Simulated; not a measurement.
# Simulated STM of Cu(310), part 2 of 4

What would an STM show on Cu(310) at several biases?

Plane-wave DFT, PBEsol, built-in PAW (the session's first sound run).

So far, work function, upper face (eV): step 2 (relaxing the slab) 4.44.

## 3. Band densities for the images

This step: plane-wave DFT, PBEsol, built-in PAW; Tersoff-Hamann images.

In the Tersoff-Hamann model the current follows the density of the states between the Fermi level and the bias, at the tip's place. That density is a faint tail, so the mesh is dense, empty bands are added and converged tightly, and narrow windows give the spectrum.

File input.yaml:

```yaml
crystal:
  lattice:
    - [3.61, 0.0, 0.0]
    - [0.0, 5.70791118, 0.0]
    - [0.0, 0.0, 25.5618667649]
  atoms:
    - { symbol: Cu, position: [0.5, 0.9, 0.3325265748] }
    - { symbol: Cu, position: [0.0, 0.2, 0.3548563648] }
    - { symbol: Cu, position: [0.5, 0.5, 0.3771861548] }
    - { symbol: Cu, position: [0.0, 0.8, 0.3995159449] }
    - { symbol: Cu, position: [0.5, 0.1, 0.4218457349] }
    - { symbol: Cu, position: [0.0, 0.4017624682, 0.441431035] }
    - { symbol: Cu, position: [0.5, 0.7009324948, 0.4642779088] }
    - { symbol: Cu, position: [0.0, 0.001886805, 0.4860834735] }
    - { symbol: Cu, position: [0.5, 0.3030783589, 0.5075773835] }
    - { symbol: Cu, position: [0.0, 0.6008688201, 0.529219907] }
    - { symbol: Cu, position: [0.5, 0.9000892155, 0.5508673097] }
    - { symbol: Cu, position: [0.0, 0.2007727648, 0.5717910497] }
    - { symbol: Cu, position: [0.5, 0.5132534673, 0.5957207678] }
    - { symbol: Cu, position: [0.0, 0.8086602575, 0.6162931917] }
    - { symbol: Cu, position: [0.5, 0.1088381585, 0.6345944017] }
    - { symbol: Cu, position: [0.0, 0.4003708457, 0.6536281171] }
kpoints:
  mp_grid: { grid: [16, 12, 1] }
hamiltonian:
  xc: pbesol
scf:
  occupations: { method: fermi_dirac, width: 0.05 }
  convergence: { dr2_threshold: 1.0e-09 }
  n_extra_bands: 31
efield:
  axis: 3
  dipole_correction: true
  ramp_position: 0.97
  ramp_width: 0.06
output:
  band_densities:
    - { e_range: [-0.05, 0] }
    - { e_range: [-0.4, 0] }
    - { e_range: [-1.2, 0] }
    - { e_range: [0, 0.05] }
    - { e_range: [0, 0.4] }
    - { e_range: [0, 1.2] }
    - { e_range: [-2.0, -1.8] }
    - { e_range: [-1.8, -1.6] }
    - { e_range: [-1.6, -1.4] }
    - { e_range: [-1.4, -1.2] }
    - { e_range: [-1.2, -1.0] }
    - { e_range: [-1.0, -0.8] }
    - { e_range: [-0.8, -0.6] }
    - { e_range: [-0.6, -0.4] }
    - { e_range: [-0.4, -0.2] }
    - { e_range: [-0.2, 0.0] }
    - { e_range: [0.0, 0.2] }
    - { e_range: [0.2, 0.4] }
    - { e_range: [0.4, 0.6] }
    - { e_range: [0.6, 0.8] }
    - { e_range: [0.8, 1.0] }
    - { e_range: [1.0, 1.2] }
    - { e_range: [1.2, 1.4] }
    - { e_range: [1.4, 1.6] }
    - { e_range: [1.6, 1.8] }
    - { e_range: [1.8, 2.0] }
  band_residual_tolerance: 0.0001
  dos: { projected: true, e_range: [-5, 4] }
  write_potential: true
  write_density: true
  volumetric_format: npy
```

On the command line:

```sh
$ dft run input.yaml --threads 4 --pin off --max-ram 12288MiB --backend cpu --events-out ev --progress --plain --runs-dir out
```

Numbers of over 12 decimals in the logs are rounded to 6 here.

The program printed:

```text
[...]
Crystal: 16 atoms, lattice volume = 526.717 Å³
Basis set: ecut = 420 eV, 10259 PW (Γ)
Bands: 183, of which v1, the nominal top of the filled ones, is band 152 counted from 1 (151 counted from 0)
Symmetry: 2 space group operations
[...]
k-points: 63 of 192 (time reversal used)
[...]
SCF iter   1: F=—  HF=-105415.173651 eV  |F-HF|=—  |Δ(HF+E_count)|=         —  Δρ=1.19e-2  dr2=4.71e-1  ethr=1.77e-3  p=-0.006 e·Å  D=-2.19e-3 V/Å  ΔV_dip=0.06 eV  dr2_dipole=9.48e-3  V_vac-E_F(+/−)=4.30/4.25 eV  ⟨swp⟩=6.5  Hψ=46310  notcnv=0  defer=864
[...]
SCF iter  13: F=-105415.096003 eV  HF=-105415.096003 eV  |F-HF|=2.05e-9  |Δ(HF+E_count)|=   5.50e-9  Δρ=3.49e-7  dr2=5.01e-10  ethr=1.00e-12  p=-0.007 e·Å  D=-2.52e-3 V/Å  ΔV_dip=0.06 eV  dr2_dipole=6.41e-16  V_vac-E_F(+/−)=4.40/4.33 eV  ⟨swp⟩=19.6  Hψ=56432  notcnv=0
SCF 1 converged in 13 iterations: F = -105415.096003 eV  dr2 = 5.01e-10
[...]
SCF converged after 13 iterations
Free energy (F): -105415.096003 eV
[...]
Internal energy: -105415.055469 eV  (E = F + TS)
E sigma→0 (E₀):  -105415.075736 eV
Entropy (-TS):   -0.040534 eV (-2.533 meV/atom)
Fermi energy:    3.184970 eV
Dipole field:    D = -0.002522 V/Å  (p = -0.007342 e·Å, saw-weighted, corrected)
Work function:   Φ+ = 4.3963 eV   Φ− = 4.3319 eV
[...]
--- Band table (eV; the first three rows and the last of 63) ---
  k-point 0: bands = [... 148 lower, 1.9249, 1.9831, 2.5355, 2.5645, 3.2308, 3.8396, 3.8936, 5.1626, ... 27 higher]
  k-point 1: bands = [... 148 lower, 1.9150, 2.1521, 2.2374, 2.9482, 3.2339, 3.4012, 4.4881, 5.0906, ... 27 higher]
  k-point 2: bands = [... 148 lower, 1.9043, 1.9651, 2.6804, 2.7956, 3.2087, 3.7630, 4.5169, 5.0502, ... 27 higher]
  k-point 62: bands = [... 148 lower, 2.1502, 2.1869, 2.2468, 2.2486, 2.5946, 2.6039, 3.2396, 3.2605, ... 27 higher]
--- Band densities, each state counted as filled ---
  window                                       electrons  max residual (eV)  cut levels
  e_range: [-0.05, 0]                           0.104167             1.0e-6           0
  e_range: [-0.4, 0]                            1.833333             1.1e-6           0
  e_range: [-1.2, 0]                            6.687500             1.4e-6           0
  e_range: [0, 0.05]                            0.302083             5.5e-6           0
  e_range: [0, 0.4]                             2.364583             2.8e-5           0
  e_range: [0, 1.2]                             5.916667             2.8e-5           0
  e_range: [-2, -1.8]                          13.041667             1.1e-6           0
  e_range: [-1.8, -1.6]                        16.052083             1.0e-6           0
  e_range: [-1.6, -1.4]                        11.677083             1.6e-6           0
  e_range: [-1.4, -1.2]                         2.947917             1.3e-6           0
  e_range: [-1.2, -1]                           1.364583             1.4e-6           0
  e_range: [-1, -0.8]                           1.177083             1.3e-6           0
  e_range: [-0.8, -0.6]                         1.218750             1.2e-6           0
  e_range: [-0.6, -0.4]                         1.093750             1.2e-6           0
  e_range: [-0.4, -0.2]                         0.854167             1.1e-6           0
  e_range: [-0.2, 0]                            0.979167             1.1e-6           0
  e_range: [0, 0.2]                             1.218750             2.3e-5           0
  e_range: [0.2, 0.4]                           1.145833             2.8e-5           0
  e_range: [0.4, 0.6]                           0.979167             2.7e-5           0
  e_range: [0.6, 0.8]                           1.000000             1.7e-5           0
  e_range: [0.8, 1]                             0.843750             1.7e-5           0
  e_range: [1, 1.2]                             0.729167             1.4e-5           0
  e_range: [1.2, 1.4]                           1.114583             4.7e-5           0
  e_range: [1.4, 1.6]                           1.020833             1.3e-5           0
  e_range: [1.6, 1.8]                           0.875000             1.3e-5           0
  e_range: [1.8, 2]                             1.031250             2.6e-5           0
```

Run time: 4 min. Hardware: 4 threads of Intel Xeon Platinum 8488C (Sapphire Rapids), shared host; peak memory 6.5 GiB.

In the SCF lines HF is the Harris–Foulkes energy and dr2 the Hartree energy of the density residual, in eV; the loop may stop once dr2 is under the threshold and the program's other checks hold. Hψ counts applications of the Hamiltonian.

This step gave:

* energy at zero smearing: -105415.0757 eV
* work function, upper face: 4.396 eV
* work function, lower face: 4.332 eV
* dipole along the normal: -0.007342 e·Å
* decay constant at -0.05 V: 1.255 Å⁻¹
* decay constant at -0.4 V: 1.192 Å⁻¹
* decay constant at -1.2 V: 1.224 Å⁻¹
* decay constant at +0.05 V: 1.077 Å⁻¹
* decay constant at +0.4 V: 1.071 Å⁻¹
* decay constant at +1.2 V: 1.055 Å⁻¹
* step between the vacuum levels: 0.06447 eV

Tip height over the top atom over a1 and a2. Constant current at the density 1.536e-07 e/Å^3, sample bias +0.05 V.

Ten even steps from '0' (4.84 Å) to '9' (5.12 Å):
```
0000000000000000000000000
0000000000000000000000000
0000000000000000000000000
1111111110000000011111111
2222222222222222222222222
4444333333333333333333444
5555555555444444555555555
7776666666666666666666677
8888877777777777777778888
9999988888888888888889999
9999999999988889999999999
9999999999999999999999999
9999999999999999999999999
9999999888888888888999999
8888888887777777788888888
7777777766666666667777777
5555555555555555555555555
4444444444444444444444444
2222222222222222222222222
1111111111111111111111111
```
Columns: a1 from 0 to 0.96; rows upwards: a2 from 0 to 0.95.

Tip height over the top atom over a1 and a2. Constant current at the density 1.201e-04 e/Å^3, sample bias +0.4 V.

Ten even steps from '0' (2.60 Å) to '9' (3.25 Å):
```
0000000000000000000000000
0000000000000000000000000
0000000000000000000000000
1111111100000000001111111
3332222222111111222222233
4444444333333333333444444
6666555555444444555555666
7777776666666666666677777
8888887777777777777788888
9999988888888888888889999
9999999988888888889999999
9999999999888888999999999
9999999998888888899999999
9999998888888888888899999
8888888887777777788888888
7777777777666666777777777
6666666555555555555666666
4444444444444444444444444
3333333333333333333333333
1111111111111111111111111
```
Columns: a1 from 0 to 0.96; rows upwards: a2 from 0 to 0.95.

Tip height over the top atom over a1 and a2. Constant current at the density 1.760e-06 e/Å^3, sample bias -0.05 V.

Values in Å, 12 rows by 16 columns, each cell a mean:
```
2.72 2.72 2.72 2.72 2.72 2.72 2.72 2.72 2.72 2.72 2.72 2.72 2.72 2.72 2.72 2.72
2.81 2.81 2.80 2.79 2.78 2.77 2.76 2.75 2.75 2.75 2.76 2.77 2.78 2.80 2.80 2.81
2.94 2.94 2.92 2.91 2.89 2.86 2.85 2.83 2.83 2.84 2.85 2.87 2.89 2.91 2.93 2.94
3.09 3.08 3.07 3.05 3.02 2.99 2.97 2.95 2.95 2.96 2.98 3.00 3.03 3.06 3.08 3.09
3.19 3.18 3.17 3.15 3.12 3.09 3.07 3.05 3.04 3.05 3.07 3.10 3.13 3.15 3.17 3.18
3.24 3.24 3.22 3.20 3.18 3.15 3.13 3.11 3.10 3.11 3.13 3.16 3.19 3.21 3.23 3.24
3.25 3.24 3.23 3.21 3.18 3.16 3.14 3.12 3.11 3.12 3.14 3.17 3.19 3.22 3.23 3.24
3.19 3.19 3.18 3.16 3.14 3.11 3.09 3.08 3.08 3.08 3.10 3.12 3.15 3.17 3.18 3.19
3.10 3.09 3.08 3.07 3.05 3.03 3.02 3.01 3.00 3.01 3.02 3.04 3.06 3.08 3.09 3.10
2.94 2.94 2.94 2.93 2.92 2.92 2.91 2.90 2.90 2.90 2.91 2.92 2.93 2.94 2.94 2.94
2.80 2.80 2.81 2.81 2.81 2.82 2.82 2.82 2.82 2.82 2.82 2.81 2.81 2.81 2.81 2.80
2.71 2.71 2.72 2.73 2.74 2.74 2.75 2.75 2.75 2.75 2.75 2.74 2.73 2.72 2.72 2.71
```
Columns: a1 from 0 to 0.96; rows upwards: a2 from 0 to 0.95.

Tip height over the top atom over a1 and a2. Constant current at the density 1.167e-08 e/Å^3, sample bias -0.05 V.

Ten even steps from '_' (4.66 Å) to '@' (5.21 Å):
```
__________________________________________________
..................................................
::::::::::::::::::::::::::::::::::::::::::::::::::
====================------------==================
****++++++++++++++++++++++++++++++++++++++++++++**
##############************************############
%%%%%%%%%%%%%%%%####################%%%%%%%%%%%%%%
@@@@@@@@@@%%%%%%%%%%%%%%%%%%%%%%%%%%%%%%%%@@@@@@@@
@@@@@@@@@@@@@@@@@@@@@@@@@@@@@@@@@@@@@@@@@@@@@@@@@@
@@@@@@@@@@@@@@@@@@@@@@@@@@@@@@@@@@@@@@@@@@@@@@@@@@
@@@@@@@@@@@@@@@@@@@@@@@@@@@@@@@@@@@@@@@@@@@@@@@@@@
@@@@@@@@@@@@@@@@@@@@%%%%%%%%%%%%@@@@@@@@@@@@@@@@@@
%%%%%%%%%%%%%%%%%%%%%%%%%%%%%%%%%%%%%%%%%%%%%%%%%%
%%%%############################################%%
**************************************************
++++++++++++++++++++++++++++++++++++++++++++++++++
--------------------------------------------------
::::::::::::::::::::::::::::::::::::::::::::::::::
__________________________________________________
__________________________________________________
```
Columns: a1 from 0 to 0.96; rows upwards: a2 from 0 to 0.95.

Density over a1 and a2. Constant height 5 Å over the top atom, sample bias -0.4 V.

Values in units of 1e-7 e/Å³, 12 rows by 16 columns, each cell a mean:
```
2.1 2.1 2.1 2.1 2.1 2.1 2.0 2.0 2.0 2.0 2.1 2.1 2.1 2.1 2.1 2.1
2.2 2.2 2.2 2.1 2.1 2.1 2.1 2.1 2.1 2.1 2.1 2.1 2.1 2.2 2.2 2.2
2.4 2.4 2.4 2.4 2.3 2.3 2.3 2.3 2.3 2.3 2.3 2.3 2.4 2.4 2.4 2.4
2.9 2.9 2.8 2.8 2.8 2.7 2.7 2.7 2.7 2.7 2.7 2.7 2.8 2.8 2.8 2.9
3.3 3.3 3.3 3.2 3.2 3.1 3.1 3.0 3.0 3.0 3.1 3.1 3.2 3.2 3.3 3.3
3.7 3.7 3.6 3.6 3.5 3.4 3.4 3.4 3.4 3.4 3.4 3.5 3.5 3.6 3.6 3.7
3.9 3.9 3.8 3.8 3.7 3.6 3.6 3.6 3.6 3.6 3.6 3.7 3.7 3.8 3.9 3.9
3.8 3.8 3.8 3.7 3.7 3.6 3.5 3.5 3.5 3.5 3.6 3.6 3.7 3.7 3.8 3.8
3.6 3.5 3.5 3.5 3.4 3.4 3.3 3.3 3.3 3.3 3.3 3.4 3.4 3.5 3.5 3.5
3.1 3.1 3.0 3.0 3.0 2.9 2.9 2.9 2.9 2.9 2.9 2.9 3.0 3.0 3.1 3.1
2.6 2.6 2.6 2.6 2.6 2.5 2.5 2.5 2.5 2.5 2.5 2.5 2.6 2.6 2.6 2.6
2.3 2.3 2.3 2.3 2.2 2.2 2.2 2.2 2.2 2.2 2.2 2.2 2.2 2.3 2.3 2.3
```
Columns: a1 from 0 to 0.96; rows upwards: a2 from 0 to 0.95.

Local density of states 4 A over the top atom against energy, zero at the Fermi level; values in e/(Å³ eV):

| energy (eV) | mean over the cell | over Cu (atom 16) |
| --- | --- | --- |
| -1.90 | 7.7e-6 | 1.1e-5 |
| -1.70 | 6.0e-6 | 1.0e-5 |
| -1.50 | 5.0e-6 | 9.5e-6 |
| -1.30 | 8.0e-6 | 1.2e-5 |
| -1.10 | 1.0e-5 | 1.6e-5 |
| -0.90 | 7.2e-6 | 1.1e-5 |
| -0.70 | 6.2e-6 | 8.6e-6 |
| -0.50 | 5.9e-6 | 8.2e-6 |
| -0.30 | 6.9e-6 | 1.0e-5 |
| -0.10 | 9.0e-6 | 1.4e-5 |
| -0.03 | 2.9e-6 | 4.9e-6 |
| 0.03 | 2.7e-5 | 4.1e-5 |
| 0.10 | 3.3e-5 | 4.8e-5 |
| 0.30 | 4.0e-5 | 6.1e-5 |
| 0.50 | 3.2e-5 | 4.4e-5 |
| 0.70 | 3.7e-5 | 5.0e-5 |
| 0.90 | 3.5e-5 | 4.5e-5 |
| 1.10 | 3.2e-5 | 4.3e-5 |
| 1.30 | 3.2e-5 | 3.4e-5 |
| 1.50 | 4.0e-5 | 4.5e-5 |
| 1.70 | 3.2e-5 | 4.1e-5 |
| 1.90 | 9.3e-5 | 1.1e-4 |

States from -1.2 to 0 eV. The planar mean of the window's density by height over the top atom:

| height over the top atom (Å) | planar mean of the window's density (e/Å³) |
| --- | --- |
| 1.50 | 0.00318 |
| 1.75 | 0.00186 |
| 2.00 | 0.00106 |
| 2.25 | 6.0e-4 |
| 2.50 | 3.3e-4 |
| 2.75 | 1.8e-4 |
| 3.00 | 1.0e-4 |
| 3.25 | 5.6e-5 |
| 3.50 | 3.1e-5 |
| 3.75 | 1.7e-5 |
| 4.00 | 9.0e-6 |
| 4.25 | 4.9e-6 |
| 4.50 | 2.6e-6 |
| 4.75 | 1.4e-6 |
| 5.00 | 7.7e-7 |
| 5.25 | 4.1e-7 |
| 5.50 | 2.2e-7 |
| 5.75 | 1.2e-7 |
| 6.00 | 6.5e-8 |
| 6.25 | 3.5e-8 |
| 6.50 | 1.9e-8 |
| 6.75 | 1.0e-8 |
| 7.00 | 5.6e-9 |

Projected DOS per atom over height of the atomic layer and energy from the Fermi level. Layers: Cu Cu Cu Cu Cu Cu Cu Cu Cu Cu Cu Cu Cu Cu Cu Cu from below.

Values in states/eV, 22 rows by 16 columns, each cell a mean:
```
0.1 0.1 0.1 0.1 0.1 0.1 0.1 0.1 0.1 0.1 0.1 0.1 0.1 0.1 0.1 0.1
0.2 0.1 0.1 0.1 0.1 0.1 0.1 0.1 0.1 0.1 0.1 0.1 0.1 0.1 0.1 0.2
0.2 0.1 0.1 0.1 0.1 0.1 0.1 0.1 0.1 0.1 0.1 0.1 0.1 0.1 0.1 0.1
0.2 0.1 0.1 0.1 0.1 0.1 0.1 0.1 0.1 0.1 0.1 0.1 0.1 0.1 0.1 0.2
0.3 0.1 0.1 0.1 0.2 0.1 0.1 0.1 0.1 0.1 0.1 0.1 0.1 0.1 0.1 0.2
0.1 0.1 0.2 0.1 0.1 0.1 0.2 0.1 0.1 0.2 0.1 0.1 0.1 0.1 0.1 0.1
0.2 0.3 0.2 0.2 0.2 0.2 0.2 0.2 0.2 0.2 0.2 0.2 0.2 0.2 0.2 0.2
0.2 0.2 0.2 0.2 0.2 0.2 0.2 0.2 0.2 0.2 0.2 0.2 0.2 0.2 0.2 0.2
0.3 0.2 0.2 0.2 0.2 0.2 0.2 0.2 0.2 0.2 0.2 0.2 0.2 0.2 0.2 0.3
0.4 0.3 0.3 0.3 0.3 0.2 0.2 0.2 0.2 0.2 0.2 0.3 0.3 0.2 0.3 0.4
0.3 0.3 0.3 0.3 0.2 0.3 0.3 0.2 0.2 0.3 0.3 0.2 0.2 0.3 0.3 0.3
0.4 0.4 0.3 0.3 0.3 0.3 0.3 0.3 0.3 0.3 0.3 0.3 0.3 0.3 0.4 0.4
1.0 0.8 0.7 0.5 0.4 0.4 0.4 0.3 0.3 0.4 0.4 0.4 0.5 0.6 0.7 0.9
7.4 5.2 4.2 3.4 3.1 3.3 2.9 2.7 2.7 2.9 3.1 2.9 3.2 4.0 4.6 5.9
5.8 5.1 4.3 3.6 3.1 3.1 3.4 3.3 3.3 3.3 3.1 3.2 3.5 4.4 4.7 5.6
3.8 4.1 4.0 2.8 2.9 2.7 2.9 3.0 3.3 3.3 2.7 2.6 2.7 4.2 4.3 3.5
3.1 3.4 3.9 3.1 3.0 3.1 2.9 2.6 2.4 2.7 2.8 2.5 2.7 3.7 3.3 2.8
2.1 2.5 2.7 3.6 3.0 3.1 3.5 4.0 4.2 3.6 3.2 3.1 3.6 2.6 2.1 2.9
0.9 1.6 2.2 2.7 2.3 2.5 2.2 2.3 2.4 2.4 2.6 2.3 3.1 2.2 2.1 1.7
0.6 1.0 1.3 2.2 2.8 2.3 2.1 1.8 1.7 1.8 2.1 2.5 2.1 1.3 1.2 0.8
0.4 0.8 1.0 1.6 2.3 2.3 2.1 2.3 2.1 2.1 2.4 2.9 1.9 1.0 1.1 0.7
0.3 0.4 0.6 0.8 1.0 1.2 1.3 1.3 1.2 1.3 1.4 1.3 0.9 0.7 0.6 0.4
```
Columns: height of the atomic layer (Å) from 8.5 to 16.7 (not evenly spaced); rows upwards: energy from the Fermi level (eV) from -4.97 to 3.92.

Band density in the cb plane at fractional x = 0.000, with atoms of Cu within 0.2 Å of it.

Ten steps, logarithmic in the rise over the least value, from '0' (0.00 × 1e-2 Å⁻³) to '9' (1.04 × 1e-2 Å⁻³), each cell a mean:
```
00000112222222221478422111233333210000000000
00000112222465432233222111356543210000000000
00000112223598532222222211389644311000000000
00000112222488532222222322377543321000000000
00000112222234322233356532233333321000000000
00000112222222222233599743233344321100000000
00000112233222222333588533223334432100000000
00000112333322466533333332222355432100000000
00000122333322699643211222212588432100000000
00000123344322688533211222212577432100000000
00000123466421333322222466522233321100000000
00000123488321011122222599622233221000000000
00000123587211001223321588522222211000000000
00000112343211111255431233322222210000000000
00000112222211111499622111222332210000000000
```
Columns run along c (16.0 Å, from fractional 0.22 to 0.85 of the cell), rows up along b (5.7 Å). Atoms in or near the plane, at fractional coordinates: Cu at (0.35, 0.20), Cu at (0.40, 0.80), Cu at (0.44, 0.40), Cu at (0.49, 0.00), Cu at (0.53, 0.60), Cu at (0.57, 0.20), Cu at (0.62, 0.81), Cu at (0.65, 0.40).

Band density in the cb plane at fractional x = 0.000, with atoms of Cu within 0.2 Å of it.

Ten steps, logarithmic in the rise over the least value, from '0' (0.00 Å⁻³) to '9' (0.17 Å⁻³), each cell a mean:
```
00001122222233222488522222233332210000000000
00001122222466322344322222367533210000000000
00000112222599522222233222489643210000000000
00000112222488532222333322378543210000000000
00000111222344333222366432234333211000000000
00000011122233333223599632223333321000000000
00000011222223333222488532222233321100000000
00000011222223466432344332222466432100000000
00000112233223699532223322212698432100000000
00000123333323588532223333212587432100000000
00000123466322344332233466421244332100000000
00001123699422222222233599622233321100000000
00001123587312222333333488522222221000000000
00001123343212222366422344322222211000000000
00001122332222222599622222223322110000000000
```
Columns run along c (16.0 Å, from fractional 0.22 to 0.85 of the cell), rows up along b (5.7 Å). Atoms in or near the plane, at fractional coordinates: Cu at (0.35, 0.20), Cu at (0.40, 0.80), Cu at (0.44, 0.40), Cu at (0.49, 0.00), Cu at (0.53, 0.60), Cu at (0.57, 0.20), Cu at (0.62, 0.81), Cu at (0.65, 0.40).

Band density in the cb plane at fractional x = 0.000, with atoms of Cu within 0.2 Å of it.

Values in units of 1e-1 Å⁻³, 8 rows by 16 columns, each cell a mean:
```
0.0 0.0 0.1 0.1 0.6 0.2 1.0 0.7 0.1 0.2 0.8 0.1 0.0 0.0 0.0 0.0
0.0 0.0 0.1 0.1 3.8 0.6 0.2 0.2 0.1 0.5 3.8 0.2 0.0 0.0 0.0 0.0
0.0 0.0 0.1 0.1 0.4 0.2 0.1 1.0 1.4 0.2 0.4 0.2 0.0 0.0 0.0 0.0
0.0 0.0 0.0 0.1 0.1 0.3 0.2 1.3 1.8 0.1 0.1 0.4 0.1 0.0 0.0 0.0
0.0 0.0 0.1 0.2 0.2 3.4 0.9 0.2 0.2 0.1 0.8 3.9 0.2 0.0 0.0 0.0
0.0 0.0 0.2 1.3 0.2 0.7 0.3 0.1 0.5 1.0 0.3 0.9 0.1 0.0 0.0 0.0
0.0 0.0 0.2 3.8 0.2 0.1 0.2 0.2 1.2 2.8 0.1 0.2 0.1 0.0 0.0 0.0
0.0 0.0 0.1 0.3 0.1 0.1 1.9 1.3 0.2 0.2 0.1 0.1 0.0 0.0 0.0 0.0
```
Columns run along c (16.0 Å, from fractional 0.22 to 0.85 of the cell), rows up along b (5.7 Å). Atoms in or near the plane, at fractional coordinates: Cu at (0.35, 0.20), Cu at (0.40, 0.80), Cu at (0.44, 0.40), Cu at (0.49, 0.00), Cu at (0.53, 0.60), Cu at (0.57, 0.20), Cu at (0.62, 0.81), Cu at (0.65, 0.40).

By hand: a state at energy E under a flat barrier decays with κ = 0.512 √(barrier in eV) Å⁻¹. For the window at +0.05 V the mean barrier is 4.40 − (+0.03) = 4.37 eV, so κ = 1.07 Å⁻¹ for states at the zone centre; the fit gives 1.08 Å⁻¹. The two agree.

Over the biases and setpoints the corrugation runs from 0.28 to 0.66 Å.

(Continued in part 3 of 4.)

[Logs are printed without paths, hosts, clocks, repeated set-up lines and the standing remarks that a program may print on its own settings, such as how far it seeks lower states.]

[Hosts, paths, dates, database ids (printed as entryN), source tags and the programs' standing remarks are cut or masked in the printed files.]
